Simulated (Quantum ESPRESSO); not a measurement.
# Band extrema and thermoelectric coefficients of GaAs, part 2 of 7

Wanted: the gap, valleys, effective masses and constant-relaxation-time transport of GaAs.

Quantum ESPRESSO 7.5; DFT PBEsol, scalar-relativistic, plane waves, GBRV ultrasoft pseudopotentials.

So far, gap on the ground-state mesh (eV): step 2 (a first look on a coarse mesh) 0.450.

## 3. Relaxing the structure

Gaps and masses hang on the geometry, which is therefore relaxed at this level first.

The input, relax.in:

```
&CONTROL
  calculation   = 'vc-relax'
  prefix        = 'x'
  outdir        = './tmp'
  pseudo_dir    = './pseudo'
  tprnfor       = .true.
  tstress       = .true.
  forc_conv_thr = 2.0d-05
  etot_conv_thr = 1.0d-07
  nstep         = 40
/
&SYSTEM
  ibrav       = 0
  nat         = 2
  ntyp        = 2
  ecutwfc     = 45.0
  ecutrho     = 270.0
  occupations = 'fixed'
  nbnd        = 14
/
&ELECTRONS
  conv_thr         = 1.0d-11
  mixing_beta      = 0.7
  electron_maxstep = 100
/
&IONS
/
&CELL
  press_conv_thr = 0.1
/
ATOMIC_SPECIES
 As     74.9216  As.upf
 Ga     69.7230  Ga.upf
CELL_PARAMETERS angstrom
     0.000000000    2.826500000    2.826500000
     2.826500000    0.000000000    2.826500000
     2.826500000    2.826500000    0.000000000
ATOMIC_POSITIONS crystal
 As     0.000000000   0.000000000   0.000000000
 Ga     0.250000000   0.250000000   0.250000000
K_POINTS automatic
 10 10 10 0 0 0
```

On the command line:

```console
$ OMP_NUM_THREADS=1 mpirun -n 4 pw.x -nk 4 -in relax.in > relax.out
```

The program printed:

```text
[banner, memory and clock lines left out]
Program PWSCF v.7.5

     Message from routine setup:
     using ibrav=0 with symmetry is DISCOURAGED, use correct ibrav instead

     G-vector sticks info

     bravais-lattice index     =            0
     lattice parameter (alat)  =       7.5538  a.u.
     unit-cell volume          =     304.7709 (a.u.)^3
     number of atoms/cell      =            2
     number of atomic types    =            2
     number of electrons       =        24.00
     number of Kohn-Sham states=           14
     kinetic-energy cutoff     =      45.0000  Ry
     charge density cutoff     =     270.0000  Ry
     scf convergence threshold =      1.0E-11
     mixing beta               =       0.7000
     number of iterations used =            8  plain     mixing
     energy convergence thresh.=      1.0E-07
     force convergence thresh. =      2.0E-05
     press convergence thresh. =      1.0E-01
     Exchange-correlation= SLA  PW   PSX  PSC
                           (   1   4  10   8   0   0   0)
     nstep                     =           40

     celldm(1)=   7.553754  celldm(2)=   0.000000  celldm(3)=   0.000000
     celldm(4)=   0.000000  celldm(5)=   0.000000  celldm(6)=   0.000000

     crystal axes: (cart. coord. in units of alat)
               a(1) = (   0.000000   0.707107   0.707107 )
               a(2) = (   0.707107   0.000000   0.707107 )
               a(3) = (   0.707107   0.707107   0.000000 )

     reciprocal axes: (cart. coord. in units 2 pi/alat)
               b(1) = ( -0.707107  0.707107  0.707107 )
               b(2) = (  0.707107 -0.707107  0.707107 )
               b(3) = (  0.707107  0.707107 -0.707107 )

     PseudoPot. # 1 for As read from file:
     ./pseudo/As.upf
     Pseudo is Ultrasoft + core correction, Zval =  5.0
     Using radial grid of  875 points,  6 beta functions with:
                l(1) =   0
                l(2) =   0
                l(3) =   1
                l(4) =   1
                l(5) =   2
                l(6) =   2
     Q(r) pseudized with  8 coefficients,  rinner =    1.300   1.300   1.300
                                                       1.300   1.300

     PseudoPot. # 2 for Ga read from file:
     ./pseudo/Ga.upf
     Pseudo is Ultrasoft + core correction, Zval = 19.0
     Using radial grid of  871 points,  6 beta functions with:
                l(1) =   0
                l(2) =   0
                l(3) =   1
                l(4) =   1
                l(5) =   2
                l(6) =   2
     Q(r) pseudized with  8 coefficients,  rinner =    1.250   1.250   1.250
                                                       1.250   1.250

     atomic species   valence    mass     pseudopotential
     As                5.00    74.92160     As( 1.00)
     Ga               19.00    69.72300     Ga( 1.00)

     24 Sym. Ops. (no inversion) found

   Cartesian axes

     site n.     atom                  positions (alat units)
         1        As     tau(   1) = (   0.0000000   0.0000000   0.0000000  )
         2        Ga     tau(   2) = (   0.3535534   0.3535534   0.3535534  )

     number of k points=    47
                       cart. coord. in units 2pi/alat
        k(    1) = (   0.0000000   0.0000000   0.0000000), wk =   0.0020000
        k(    2) = (   0.0707107   0.0707107  -0.0707107), wk =   0.0160000
        k(    3) = (   0.1414214   0.1414214  -0.1414214), wk =   0.0160000
        k(    4) = (   0.2121320   0.2121320  -0.2121320), wk =   0.0160000
        k(    5) = (   0.2828427   0.2828427  -0.2828427), wk =   0.0160000
        k(    6) = (  -0.3535534  -0.3535534   0.3535534), wk =   0.0080000
        k(    7) = (   0.1414214  -0.0000000   0.0000000), wk =   0.0120000
        k(    8) = (   0.2121320   0.0707107  -0.0707107), wk =   0.0480000
        k(    9) = (   0.2828427   0.1414214  -0.1414214), wk =   0.0480000
        k(   10) = (   0.3535534   0.2121320  -0.2121320), wk =   0.0480000
        k(   11) = (  -0.2828427  -0.4242641   0.4242641), wk =   0.0480000
        k(   12) = (  -0.2121320  -0.3535534   0.3535534), wk =   0.0480000
        k(   13) = (  -0.1414214  -0.2828427   0.2828427), wk =   0.0480000
        k(   14) = (  -0.0707107  -0.2121320   0.2121320), wk =   0.0480000
        k(   15) = (   0.0000000  -0.1414214   0.1414214), wk =   0.0240000
        k(   16) = (   0.2828427  -0.0000000   0.0000000), wk =   0.0120000
[...]
Dense  grid:    22995 G-vectors     FFT dimensions: (  40,  40,  40)

     Smooth grid:    12387 G-vectors     FFT dimensions: (  36,  36,  36)

     Initial potential from superposition of free atoms

     starting charge      22.9998, renormalised to      24.0000
     Starting wfcs are   16 randomized atomic wfcs

     per-process dynamical memory:    39.3 Mb

     Self-consistent Calculation

     iteration #  1     ecut=    45.00 Ry     beta= 0.70
     Davidson diagonalization with overlap
     ethr =  1.00E-02,  avg # of iterations =  3.2

     total energy              =    -450.67441351 Ry
     estimated scf accuracy    <       6.64518027 Ry

     iteration #  2     ecut=    45.00 Ry     beta= 0.70
     Davidson diagonalization with overlap
     ethr =  1.00E-02,  avg # of iterations =  3.0

     total energy              =    -454.29764090 Ry
     estimated scf accuracy    <       6.51534090 Ry

     iteration #  3     ecut=    45.00 Ry     beta= 0.70
     Davidson diagonalization with overlap
     ethr =  1.00E-02,  avg # of iterations =  2.1

     total energy              =    -455.02837928 Ry
     estimated scf accuracy    <       0.41403794 Ry

     iteration #  4     ecut=    45.00 Ry     beta= 0.70
     Davidson diagonalization with overlap
     ethr =  1.73E-03,  avg # of iterations =  2.1

     total energy              =    -455.00085333 Ry
     estimated scf accuracy    <       0.10533406 Ry

     iteration #  5     ecut=    45.00 Ry     beta= 0.70
     Davidson diagonalization with overlap
     ethr =  4.39E-04,  avg # of iterations =  2.0

     total energy              =    -455.02031408 Ry
     estimated scf accuracy    <       0.00179890 Ry

     iteration #  6     ecut=    45.00 Ry     beta= 0.70
     Davidson diagonalization with overlap
     ethr =  7.50E-06,  avg # of iterations =  5.5

     total energy              =    -455.02129774 Ry
     estimated scf accuracy    <       0.00012670 Ry

     iteration #  7     ecut=    45.00 Ry     beta= 0.70
     Davidson diagonalization with overlap
     ethr =  5.28E-07,  avg # of iterations =  3.7

     total energy              =    -455.02132330 Ry
     estimated scf accuracy    <       0.00007470 Ry

[...]
24 Sym. Ops. (no inversion) found

   Cartesian axes

     site n.     atom                  positions (alat units)
         1        As     tau(   1) = (   0.0000000  -0.0000000  -0.0000000  )
         2        Ga     tau(   2) = (   0.3537393   0.3537393   0.3537393  )

     number of k points=    47
                       cart. coord. in units 2pi/alat
[...]
k(   40) = (   0.0000000  -0.2826940   0.4240411), wk =   0.0480000
        k(   41) = (  -0.1413470  -0.5653881   0.7067351), wk =   0.0480000
        k(   42) = (  -0.0706735  -0.4947146   0.6360616), wk =   0.0960000
        k(   43) = (   0.0000000  -0.4240411   0.5653881), wk =   0.0480000
        k(   44) = (  -0.7067351   0.1413470   0.0000000), wk =   0.0240000
        k(   45) = (  -0.1413470  -0.4240411   0.7067351), wk =   0.0480000
        k(   46) = (  -0.0706735  -0.3533676   0.6360616), wk =   0.0480000
        k(   47) = (  -0.7067351   0.2826940   0.0000000), wk =   0.0240000

     Dense  grid:    22995 G-vectors     FFT dimensions: (  40,  40,  40)

     Smooth grid:    12387 G-vectors     FFT dimensions: (  36,  36,  36)

     Initial potential from superposition of free atoms

     starting charge      22.9998, renormalised to      24.0000
     Starting wfcs are   16 randomized atomic wfcs

     per-process dynamical memory:    46.0 Mb

     Self-consistent Calculation

[...]
c_bands:  1 eigenvalues not converged
[...]
total energy              =    -455.02135316 Ry
[...]
iteration # 12     ecut=    45.00 Ry     beta= 0.70
     Davidson diagonalization with overlap
     ethr =  8.28E-10,  avg # of iterations =  2.0

     total energy              =    -455.02135322 Ry
     estimated scf accuracy    <       0.00000010 Ry

     iteration # 13     ecut=    45.00 Ry     beta= 0.70
     Davidson diagonalization with overlap
     ethr =  4.20E-10,  avg # of iterations =  2.0

     total energy              =    -455.02135324 Ry
     estimated scf accuracy    <          7.5E-10 Ry

     iteration # 14     ecut=    45.00 Ry     beta= 0.70
     Davidson diagonalization with overlap
     ethr =  3.14E-12,  avg # of iterations =  4.8

     total energy              =    -455.02135324 Ry
     estimated scf accuracy    <          2.0E-09 Ry

     iteration # 15     ecut=    45.00 Ry     beta= 0.70
     Davidson diagonalization with overlap
     ethr =  3.14E-12,  avg # of iterations =  2.0

     total energy              =    -455.02135324 Ry
     estimated scf accuracy    <          4.0E-10 Ry

     iteration # 16     ecut=    45.00 Ry     beta= 0.70
     Davidson diagonalization with overlap
     ethr =  1.65E-12,  avg # of iterations =  2.1

     total energy              =    -455.02135324 Ry
     estimated scf accuracy    <          1.7E-11 Ry

     iteration # 17     ecut=    45.00 Ry     beta= 0.70
     Davidson diagonalization with overlap
     ethr =  1.00E-13,  avg # of iterations =  2.6

     total energy              =    -455.02135324 Ry
     estimated scf accuracy    <          1.5E-12 Ry

     iteration # 18     ecut=    45.00 Ry     beta= 0.70
     Davidson diagonalization with overlap
     ethr =  1.00E-13,  avg # of iterations =  1.0

     total energy              =    -455.02135324 Ry
     estimated scf accuracy    <          5.5E-13 Ry

     iteration # 19     ecut=    45.00 Ry     beta= 0.70
     Davidson diagonalization with overlap
     ethr =  1.00E-13,  avg # of iterations =  1.0

     End of self-consistent calculation

          k = 0.0000 0.0000 0.0000 (  1471 PWs)   bands (ev):

[...]
k = 0.1413-0.0000 0.0000 (  1523 PWs)   bands (ev):

[...]
k = 0.2827 0.1413-0.1413 (  1553 PWs)   bands (ev):

[...]
k = 0.3534 0.2120-0.2120 (  1559 PWs)   bands (ev):

[...]
k = 0.0000-0.1413 0.1413 (  1538 PWs)   bands (ev):

[...]
k = 0.2827-0.0000 0.0000 (  1535 PWs)   bands (ev):

[...]
k = 0.3534 0.0707-0.0707 (  1551 PWs)   bands (ev):

[...]
k = 0.4240 0.1413-0.1413 (  1567 PWs)   bands (ev):

[...]
k = 0.0000-0.2827 0.2827 (  1554 PWs)   bands (ev):

[...]
k = 0.4240 0.0000-0.0000 (  1572 PWs)   bands (ev):

[...]
k = 0.4947 0.0707-0.0707 (  1565 PWs)   bands (ev):

[...]
k = 0.5654-0.0000 0.0000 (  1584 PWs)   bands (ev):

[...]
k = 0.0000-0.5654 0.5654 (  1558 PWs)   bands (ev):

[...]
k = 0.2827 0.1413 0.0000 (  1549 PWs)   bands (ev):

[...]
k = 0.3534 0.2120-0.0707 (  1555 PWs)   bands (ev):

[...]
k =-0.2120-0.3534 0.4947 (  1548 PWs)   bands (ev):

[...]
k = 0.4240 0.1413-0.0000 (  1561 PWs)   bands (ev):

[...]
k =-0.2120-0.4947 0.6361 (  1562 PWs)   bands (ev):

[...]
k =-0.1413-0.4240 0.5654 (  1552 PWs)   bands (ev):

[...]
k =-0.0707-0.3534 0.4947 (  1554 PWs)   bands (ev):

[...]
k = 0.0000-0.2827 0.4240 (  1556 PWs)   bands (ev):

   -86.9834 -86.9834 -86.9832  -7.6781  -7.5715  -7.5656  -7.5216  -7.5112
[...]
k =-0.1413-0.5654 0.7067 (  1558 PWs)   bands (ev):

   -86.9835 -86.9833 -86.9832  -7.6980  -7.5562  -7.5524  -7.5341  -7.5048
[...]
k =-0.0707-0.4947 0.6361 (  1566 PWs)   bands (ev):

   -86.9836 -86.9835 -86.9833  -7.6991  -7.5592  -7.5511  -7.5307  -7.5070
[...]
k = 0.0000-0.4240 0.5654 (  1564 PWs)   bands (ev):

   -86.9836 -86.9834 -86.9832  -7.6945  -7.5644  -7.5536  -7.5256  -7.5106
    -3.1680   0.5689   3.2086   4.6711   9.8461  12.5162

          k =-0.7067 0.1413 0.0000 (  1564 PWs)   bands (ev):

   -86.9836 -86.9834 -86.9833  -7.7056  -7.5516  -7.5483  -7.5359  -7.5040
    -3.0710   0.3559   4.1105   4.1756   9.2335   9.4626

          k =-0.1413-0.4240 0.7067 (  1562 PWs)   bands (ev):

   -86.9835 -86.9835 -86.9832  -7.6927  -7.5653  -7.5541  -7.5263  -7.5096
    -3.3129   0.7447   3.5197   4.4596  10.9660  11.2783

          k =-0.0707-0.3534 0.6361 (  1566 PWs)   bands (ev):

   -86.9836 -86.9835 -86.9832  -7.6946  -7.5655  -7.5522  -7.5253  -7.5110
    -3.1329   0.5568   3.3757   4.2348  11.1217  11.7185

          k =-0.7067 0.2827 0.0000 (  1572 PWs)   bands (ev):

   -86.9837 -86.9835 -86.9833  -7.6981  -7.5623  -7.5501  -7.5280  -7.5093
    -3.0376   0.4643   3.6471   3.8179  10.9711  11.1322

     highest occupied, lowest unoccupied level (ev):     7.1401    7.5820

!    total energy              =    -455.02135324 Ry
     estimated scf accuracy    <          4.4E-14 Ry

     The total energy is the sum of the following terms:
     one-electron contribution =    -407.22896540 Ry
     hartree contribution      =     211.35049698 Ry
     xc contribution           =     -79.30741865 Ry
     ewald contribution        =    -179.83546618 Ry

     convergence has been achieved in  19 iterations

     Forces acting on atoms (cartesian axes, Ry/au):

     atom    1 type  1   force =    -0.00000000   -0.00000000   -0.00000000
     atom    2 type  2   force =    -0.00000000   -0.00000000    0.00000000

     Total force =     0.000000     Total SCF correction =     0.000000

     Computing stress (Cartesian axis) and pressure

          total   stress  (Ry/bohr**3)                   (kbar)     P=        0.03
   0.00000020   0.00000000   0.00000000            0.03        0.00        0.00
   0.00000000   0.00000020  -0.00000000            0.00        0.03       -0.00
  -0.00000000  -0.00000000   0.00000020           -0.00       -0.00        0.03

     XML data file, charge density, pseudopotentials, collected wavefunctions
```

Elapsed: 40 s, on 4 MPI ranks of Arm Neoverse V1, shared host; peak memory 0.08 GiB; 2.6 min of CPU time.

Little changed from the start: no atom moved by 0.005 Å and no cell edge by 0.1 %.

Numbers from this step:

| Property | Result |
| --- | --- |
| free energy | -6190.8809 eV |
| energy per atom | -3095.4404 eV |
| volume per atom | 22.62 Å³ |
| pressure | 0.003000 GPa |
| gap on the ground-state mesh | 0.4419 eV |

(Continued in part 3 of 7.)

[Launcher and loader lines and one remark on files are left out of these logs.]

[Logs are printed without paths, hosts, clocks, repeated set-up lines and the standing remarks that a program may print on its own settings, such as how far it seeks lower states.]

[Hosts, paths, dates, database ids (printed as entryN), source tags and the programs' standing remarks are cut or masked in the printed files.]
